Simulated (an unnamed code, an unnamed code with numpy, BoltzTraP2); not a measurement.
# TlZnCl3 (invented, perovskite type): band edges, effective masses and transport, part 3 of 3

Aim: where do the bands of TlZnCl3 (invented, perovskite type) have their extrema, how heavy are electrons and holes, and what Seebeck coefficient follows?

unnamed code; DFT LDA, scalar-relativistic, plane waves, PAW.

So far, gap on the ground-state mesh (eV): step 2 (a first look on a coarse mesh) 0.927; step 3 (relaxing cell and atoms, k-mesh 6×6×6, smearing width 0.02 eV) 1.58; step 7 (k-mesh 6×6×6, smearing width 0.01 eV, other band count) 1.58. Also hole density-of-states mass at 300 K (m_e): step 8 (transport from the interpolated bands) 5.05.

### Step 9. BoltzTraP2 (continued)

Resolved: 1.6 or more steps of the interpolation mesh to the thermal or Fermi wavevector, and some 400 points in the thermal shell; interpolated between the rows of .condtens and .halltens to the stated doping; x, y and z agree. Transport, by row:

```
T (K)  doping (cm^-3, + holes)  mu - E_VBM (eV)  S x (uV/K)  sigma/tau x (1/(Ω m s))  kappa_e/tau x (W/(m K s))  R_H xyz, B along z (cm³/C)  resolved by the mesh
  300                 -1.00e21            2.792        -6.5                  6.88e19                    5.28e14                    -0.00666                    no
  300                 -3.00e20            2.206        -0.7                  2.94e19                    1.81e14                     -0.0199                    no
  300                 -1.00e20            1.907       -24.1                  1.17e19                    6.80e13                     -0.0567                    no
  300                 -3.00e19            1.735       -79.9                  4.03e18                    1.97e13                      -0.181                    no
  300                 -1.00e19            1.649      -119.9                  1.17e18                    8.50e12                      -0.661                    no
  300                 -1.00e18            1.559      -300.1                  1.22e17                    6.35e11                       -6.49                    no
  300                  1.00e18            0.147       702.3                  2.95e16                    1.88e11                        4.38                   yes
  300                  1.00e19           0.0873       504.6                  2.94e17                    1.88e12                       0.437                   yes
  300                  3.00e19           0.0583       411.4                  8.77e17                    5.63e12                       0.145                   yes
  300                  1.00e20           0.0253       312.1                  2.87e18                    1.86e13                      0.0427                   yes
  300                  3.00e20          -0.0083       228.9                  8.27e18                    5.45e13                      0.0136                   yes
  300                  1.00e21          -0.0537       155.2                  2.51e19                    1.68e14                      0.0038                    no
  600                 -1.00e21             2.79       -10.3                  7.15e19                    1.12e15                    -0.00637                   yes
  600                 -3.00e20            2.205       -26.7                  2.77e19                    4.06e14                     -0.0209                    no
  600                 -1.00e20              1.9       -61.7                  1.06e19                    1.41e14                     -0.0625                    no
  600                 -3.00e19            1.718      -122.9                  3.52e18                    4.15e13                      -0.204                    no
  600                 -1.00e19            1.619      -202.5                  1.19e18                    1.38e13                      -0.626                    no
  600                 -1.00e18            1.479      -390.3                  1.19e17                    1.34e12                       -6.33                    no
  600                  1.00e18           0.3592       816.4                  2.43e16                    2.42e11                        4.11                   yes
  600                  1.00e19             0.24       618.2                  2.43e17                    2.44e12                       0.411                   yes
  600                  3.00e19            0.183       523.8                  7.27e17                    7.31e12                       0.137                   yes
  600                  1.00e20           0.1197         421                  2.41e18                    2.42e13                       0.041                   yes
  600                  3.00e20           0.0602       328.8                  7.16e18                    7.17e13                      0.0136                   yes
  600                  1.00e21          -0.0113       231.8                  2.32e19                    2.29e14                     0.00404                   yes
  900                 -1.00e21            2.787       -24.4                  7.29e19                    1.62e15                     -0.0062                   yes
  900                 -3.00e20            2.198       -50.2                  2.76e19                    5.85e14                     -0.0208                    no
  900                 -1.00e20            1.888       -92.8                  1.03e19                    2.05e14                     -0.0631                    no
  900                 -3.00e19            1.691      -165.9                  3.37e18                    5.93e13                      -0.208                    no
  900                 -1.00e19            1.572      -250.6                  1.15e18                    1.93e13                      -0.625                   yes
  900                 -1.00e18            1.377      -443.8                  1.16e17                    1.90e12                       -6.28                   yes
  900                  1.00e18           0.5936       862.4                  2.16e16                    2.85e11                        4.37                   yes
  900                  1.00e19           0.4149       664.6                  2.16e17                    2.67e12                       0.438                   yes
  900                  3.00e19           0.3295         570                  6.47e17                    8.00e12                       0.146                   yes
  900                  1.00e20           0.2354       466.5                  2.15e18                    2.66e13                      0.0438                   yes
  900                  3.00e20            0.148       372.5                  6.42e18                    7.95e13                      0.0146                   yes
  900                  1.00e21           0.0472       270.9                  2.10e19                    2.61e14                     0.00442                   yes
```

Where its mesh resolves the carriers it lies within 6 µV/K of the own sums, in the mean over directions.

### Step 10. Summary of results

```yaml
gap: 1.580 eV, indirect
valence_band_maximum: R
conduction_band_minimum: Γ
electron_masses_m: 0.216, 0.216, 0.216
hole_masses_along_100_from_the_top_branch_down_m: 37, 0.266
hole_masses_along_111_from_the_top_branch_down_m: 0.529, 0.529, 1.77
seebeck_coefficient_at_300_k_p_type_1e19_cm_minus3_x_y_z: 510, 510, 510 µV/K
```

**Reading.** TlZnCl3 (invented, perovskite type) has an indirect gap of 1.58 eV at this level, from R to Γ, with conductivity masses of 0.22 mₑ (from the curvature) for electrons and 0.96 mₑ (thermal average) for holes. The conduction valley is nearly isotropic. The valence top is 2-fold degenerate, so holes have several branches whose masses depend on direction. At 1e20 cm⁻³ and 300 K the power factor over τ is larger for holes, by a factor of 26; equal relaxation times are assumed, which favours heavy bands. BoltzTraP2 and the finer own interpolation differ by 0 µV/K in the median over 19 shared points, 5 at most. Between 1e17 and 1e18 cm⁻³ the Seebeck coefficient of holes falls by 198 µV/K, the (k/e) ln 10 = 198 µV/K a decade of a non-degenerate gas. Semilocal functionals usually give gaps that are too small, and light masses that are too light along with them. Spin–orbit coupling is left out, which can shift and split bands of the heavier elements. The structure was built on a prototype and is not known to exist; its stability against other structures was not tested.

Measured cost of this study's runs, whether or not they are used above (LDA, TlZnCl3, 5 atoms), all on 4 threads of AMD EPYC 9R45 (Zen 5), shared host:

| program | run | k-mesh | cutoff | dense mesh | runs | wall time |
| --- | --- | --- | --- | --- | --- | --- |
| unnamed code | SCF | 4×4×4 | 420 eV | – | 1 | 0.42 s |
| unnamed code | cell relaxation | 6×6×6 | 420 eV | – | 3 | 0.91 to 3.1 s each |
| unnamed code | SCF, dense-mesh levels and bands, from a saved state | 6×6×6 | 420 eV | 10×10×10 | 1 | 1.3 s |
| unnamed code | SCF and states at listed k-points, from a saved state | 6×6×6 | 420 eV | – | 1 | 1.9 s |
| BoltzTraP2 | BoltzTraP2 interpolation and integration | – | – | 10×10×10 | 1 | 2.4 s |

[Launcher and loader lines and one remark on files are left out of these logs.]

[Logs are printed without paths, hosts, clocks, repeated set-up lines and the standing remarks that a program may print on its own settings, such as how far it seeks lower states.]

[Hosts, paths, dates, database ids (printed as entryN), source tags and the programs' standing remarks are cut or masked in the printed files.]
